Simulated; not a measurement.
The system is Al wire along [111], 13 atoms a period.

The cell holds 13 atoms: 13 Al. Cell: a = 12.513 Å, b = 11.748 Å, c = 6.586 Å, α = 90.0°, β = 90.0°, γ = 90.0°. Vacuum lies along a and b. The structure's axis is c.

```xyz
13
Lattice="12.5130 0.0000 0.0000 0.0000 11.7480 0.0000 0.0000 0.0000 6.5856" Properties=species:S:1:pos:R:3
Al    4.8915    3.5098    0.0004
Al    6.2567    5.8740    0.0000
Al    7.6219    3.5098    0.0004
Al    8.9871    5.8740    0.0000
Al    4.8283    5.0499    2.2289
Al    6.2567    7.5225    2.2278
Al    7.6851    5.0499    2.2289
Al    4.8283    6.6981    4.3567
Al    6.2567    4.2255    4.3578
Al    7.6851    6.6981    4.3567
Al    3.5264    5.8740    0.0000
Al    4.8915    8.2382    6.5852
Al    7.6219    8.2382    6.5852
```

Level of theory: DFT PBE, plane waves, PAW; bands of a perfect wire; PAW set soft_1. Run with cutoff 420 eV, 1×1×13 k-mesh, Fermi-Dirac occupations, smearing width 0.05 eV, PAW set soft 1.

**Question.** What does the calculation give for the electronic bands?

The cell holds 39 valence electrons, an odd number, so without spin polarisation at least one band is left partly filled and the system must be a metal. Of the bands kept, 2 cross the Fermi level on this path.

Electronic bands along the path, in eV, zero at the Fermi level:

| point | band 16 | band 17 | band 18 | band 19 | band 20 | band 21 | band 22 | band 23 |
| --- | --- | --- | --- | --- | --- | --- | --- | --- |
| Γ | -1.09 | -0.37 | -0.37 | -0.25 | -0.24 | 0.01 | 0.08 | 0.94 |
| halfway | -1.47 | -0.97 | -0.96 | -0.66 | 0.57 | 0.93 | 0.99 | 1.02 |
| Z | -1.03 | -1.02 | -0.78 | -0.30 | -0.29 | 0.97 | 1.13 | 1.20 |

The run (SCF, bands and DOS, PBE, Al, 13 atoms, k-mesh 1×1×13, cutoff 420 eV) took 29 s on 4 threads of Arm Neoverse V1, shared host.

[Logs are printed without paths, hosts, clocks, repeated set-up lines and the standing remarks that a program may print on its own settings, such as how far it seeks lower states.]

[Hosts, paths, dates, database ids (printed as entryN), source tags and the programs' standing remarks are cut or masked in the printed files.]
